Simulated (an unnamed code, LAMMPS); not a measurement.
# Amorphous carbon (111 atoms): cost and accuracy of settings, part 2 of 2

One fixed geometry of amorphous carbon (111 atoms) is solved on a ladder of settings. A setting counts as converged where the r.m.s. difference of forces stays under 1 % of the r.m.s. force.

unnamed code; Kohn-Sham DFT, PBE, PAW (set soft_2), plane waves.

The cell: 111 C. The quench rate of 200 K/ps far exceeds what a furnace or splat quench reaches. The network of bonds at the start is that of the classical potential that made the cell.

So far. Step 8 (Dispersion D3(BJ)): Forces differ from the reference by 57 meV/Å r.m.s., 3.5 % of their size; the pressure by -1.7 GPa. Step 9 (Functional r2SCAN (500 eV)): Forces differ from the reference by 98 meV/Å r.m.s., 5.9 % of their size; the pressure by -3.6 GPa. It took 3.2 min and 13 cycles; the reference's time can't be set against it, since the two runs asked for unlike analyses.

## Step 11: The reference in detail (continued)

Valence density in the ac plane at fractional y = 0.466, with atoms of C within 0.2 Å of it. It is the smooth field of the valence electrons, not physical close to the nuclei.

Ten even steps from '_' (0.0 e/Å³) to '@' (1.9 e/Å³), each cell a mean:
```
__________..::====--==**%%%%++::__________....__________
______________........--++##==::______..::--::..________
______________________..--++++--::....--++##++::________
______________________..::==****++++++##%%%%##--......__
..____________________....--==**%%%%%%%%%%####++==----::
::................::::......::==##%%##++----++##%%%%**==
....::--++++==--==++++--::....::==++==::....--**%%%%**--
....::++%%%%**++**##%%++--......::--::..____..==**++--..
__..::==****++====++++==--......::----..______..::::..__
........::::::....::::::....__..--****--..______........
--::..________________________..==##@@**--..______..::--
##++::________________________..==%%@@**--..______..::++
%%++::______________________..--**@@##--..__________::**
==::..____________________..::++@@@@**::____________..--
....____........__________..==##%%%%++..______________..
______..--++++--..______..::--==++++--..________________
______::++%%%%**--......::::......::::..________________
______..==##@@%%**==--====--::..____..__________________
________..--++%%@@%%%%%%##**--....______________________
__________..::**%%@@@@%%##**++==--::..__________________
____________..==##**==----==**%%%%++::__________________
____________::++##++::..::--**%%%%**::..________________
__________..==##%%**==--==**####++--..__________________
__________..++%%%%##**##%%@@**--::..____________________
```
Columns run along a (9.8 Å), rows up along c (9.8 Å). Atoms in or near the plane, at fractional coordinates: C at (0.65, 0.53), C at (0.56, 0.11), C at (0.59, 0.40), C at (0.87, 0.73), C at (0.45, 0.99), C at (0.28, 0.03), C at (0.75, 0.84), C at (0.31, 0.19), C at (0.21, 0.29), C at (0.62, 0.78).

Electrostatic potential energy in the ac plane at fractional y = 0.466, with atoms of C within 0.2 Å of it. With pseudopotentials it is smooth inside the atoms' cores, unlike the true potential.

Values in eV, 13 rows by 16 columns, each cell a mean:
```
 12  11  11   7  -4   2 -12 -37  -4   8   9   7   6   9  11  12
 11  12  12  12  11  11   8  -6 -12   3   2 -22 -35   1   9  11
  8  10  11  11  11  10   9   1  -5 -31 -36 -18 -26 -11 -10   4
  6   5  -4  -9   0 -22  -6   7   6 -10 -12   6   5 -32 -43  -1
  8   4 -12 -22  -2 -27  -9   5   7   2   3   8   9   2   0   7
  2   8   8   8  10   9   9  10   8  -7 -34  -6   9   9   8   4
-19   5  11  12  12  12  12  11   7 -11 -32  -5  10  11   8 -11
  3   8   9   9  11  12  11   9  -8 -50 -20   8  11  11  10   6
 10   8  -6 -31  -4  10   9   6   1 -16  -1   9  11  12  12  11
 11   9 -10 -39 -17  -8  -4 -11   5   8   9  10  11  12  12  12
 12  11   9   4 -30 -45 -17 -25  -5  -4   7  10  11  12  12  12
 12  11  10   5 -12  -8   4   1 -35 -43   1   9  11  12  12  12
 12  11   9  -6 -51 -26 -12 -34 -10  -4   7   9  11  11  12  12
```
Columns run along a (9.8 Å; values clipped at the 3rd and 97th percentile), rows up along c (9.8 Å). Atoms in or near the plane, at fractional coordinates: C at (0.65, 0.53), C at (0.56, 0.11), C at (0.59, 0.40), C at (0.87, 0.73), C at (0.45, 0.99), C at (0.28, 0.03), C at (0.75, 0.84), C at (0.31, 0.19), C at (0.21, 0.29), C at (0.62, 0.78).

Löwdin charges run from -0.11 to +0.08 e, about a mean that is the spilled charge alone. Within 0.4 eV of the Fermi level the largest share is C p (94 % of the projected weight).

## Step 12: Local order

Bonds and neighbours are counted at the geometry of the runs.

Density 2.35 g/cm³, 8.491 Å³ an atom.

Pair distribution function in bins of 0.2 Å:

```tsv
r (Å)	total
1.30	0.03
1.50	4.08
1.70	0.42
1.90	0.02
2.10	0.04
2.30	0.36
2.50	1.90
2.70	1.54
2.90	0.83
3.10	0.83
3.30	0.91
3.50	0.99
3.70	1.07
3.90	1.15
4.10	1.06
4.30	0.88
4.50	0.94
4.70	1.08
```

Bonds by pair of elements; cutoffs follow the first minimum of g(r), held within bounds set by covalent radii, and pairs that aren't listed don't count as bonded:

```tsv
pair A-B	cutoff (Å)	bonds	mean length (Å)	spread (Å)	shortest (Å)	B about A	A about B
C-C	1.85	173	1.52	0.07	1.38	3.12	3.12
```

How many atoms have how many bonded neighbours:

```tsv
element	mean	2	3	4
C	3.12	3	92	16
```

Rings of the network by King's shortest-path rule, up to 12 atoms, one path for each pair of neighbours; H, halogens, alkali and alkaline-earth atoms are left out, and the last column divides by all other atoms, bonded or not:

```tsv
ring size (atoms)	rings	per network atom
5	5	0.045
6	18	0.162
7	14	0.126
8	13	0.117
9	15	0.135
10	19	0.171
11	7	0.063
12	2	0.018
```

With the cutoffs above, 83 % of C atoms have 3 bonded neighbours. Read as hybridisation, 14 % of the carbon is sp3 and 83 % sp2. Rings of 10 atoms are the most common (20 % of those counted); sizes run from 5 to 12, where the search stops.

The surroundings of C111, which has 4 bonded neighbours where the commonest count for C is 3, nearest first, numbered as they follow in the input and with coordinates relative to it.

```tsv
atom	x	y	z	distance (Å)	bonds	Löwdin charge (e)	Fx	Fy	Fz (eV/Å)
C111	0.00	0.00	0.00	0.00	4	0.05	1.05	-1.96	-0.18
C86	-0.71	0.28	-1.27	1.48	3	0.07	-0.49	-1.58	-2.14
C23	0.25	1.41	0.46	1.51	3	0.04	0.21	2.25	1.61
C67	-0.67	-0.78	1.14	1.53	3	0.02	-0.50	-0.60	3.47
C69	1.27	-0.81	-0.31	1.54	3	0.01	0.79	-3.22	-1.30
C38	-1.26	1.62	-1.22	2.39	3	0.00	-0.03	1.12	-1.80
C58	1.04	-1.94	-1.25	2.53	3	0.05	-0.52	3.01	2.11
C103	1.42	2.13	-0.22	2.57	3	0.04	-0.41	-0.96	1.00
```

The column of bonds counts only the pairs C-C within 1.85 Å; other neighbours, such as metal atoms beside each other in a compound, aren't counted, and periodic images can show an atom twice.

## Step 13: What came out

| Quantity | Value |
| --- | --- |
| free energy per atom | -249.8898 eV/atom |
| pressure | -22.06 GPa |
| r.m.s. force component | 1.651 eV/Å |
| wall time of the 7 DFT runs | 18 min |

In words: No finished run tests a higher cutoff or a denser k-mesh on its own, so convergence there is open, and in a cell without a clear gap sampling can be the largest error. Of the numerical variants, support functions high (0.048 %) and support functions low (0.058 %) stay within 1 % of the reference; cutoff 300 eV (4.2 %) and Γ point alone (9.4 %) lie over 1 %. Among the changes of functional, dispersion, potentials or spin set against this reference, functional r2SCAN (500 eV) moves the forces most, by 98 meV/Å r.m.s. (5.9 %). At 111 atoms the fastest of the runs at a preset level, support functions low, takes roughly 1.4 times the time of plane waves (whose run also made extra analyses, so the like-for-like ratio is larger), in 14 SCF cycles against 12. Differences between support functions and plane waves include what basis error the plane-wave run still has.

20 levels are partly filled, by over 2 % (on the run's k-points): at this level the cell shows no clear gap. Levels of broken or missing bonds inside a gap of the host would look the same. With the cutoffs above, 83 % of C atoms have 3 bonded neighbours. Read as hybridisation, 14 % of the carbon is sp3 and 83 % sp2.

What to keep in mind: The force components of 1.7 eV/Å r.m.s. reflect the temperature of the frame as well as the gap between the generating potential and DFT. The stress is far from hydrostatic: its diagonal is -26.2, -17.8, -22.1 GPa, compression counted positive. The pressure of -22 GPa is that of one thermal frame, in which the classical model's bond lengths enter as well as the volume, without the kinetic term.

Wall times in the study that this comes from, which may hold more runs than are used here (C, 111 atoms), on shared hosts:

| program | run | level | k-mesh | cutoff | hardware | wall time |
| --- | --- | --- | --- | --- | --- | --- |
| unnamed code | SCF and DOS | PBE | 2×2×2 | 420 eV | 4 threads of Arm Neoverse V2 | 2 min |
| unnamed code | SCF | PBE, high-accuracy support functions | 2×2×2 | 420 eV | 4 threads of Arm Neoverse V2 | 7.1 min |
| unnamed code | SCF and DOS (altered settings) | PBE | 2×2×2 | 300 eV | 4 threads of Arm Neoverse V2 | 74 s |
| unnamed code | SCF | PBE, low-accuracy support functions | 2×2×2 | 420 eV | 4 threads of Arm Neoverse V2 | 2.7 min |
| unnamed code | SCF and DOS (altered settings) | PBE | 1×1×1 | 420 eV | 4 threads of Arm Neoverse V2 | 13 s |
| unnamed code | SCF and DOS | PBE+D3(BJ) | 2×2×2 | 420 eV | 4 threads of Arm Neoverse V2 | 2 min |
| unnamed code | SCF and DOS | r2SCAN | 2×2×2 | 500 eV | 4 threads of Arm Neoverse V2 | 3.2 min |

[Logs are printed without paths, hosts, clocks, repeated set-up lines and the standing remarks that a program may print on its own settings, such as how far it seeks lower states.]

[Hosts, paths, dates, database ids (printed as entryN), source tags and the programs' standing remarks are cut or masked in the printed files.]
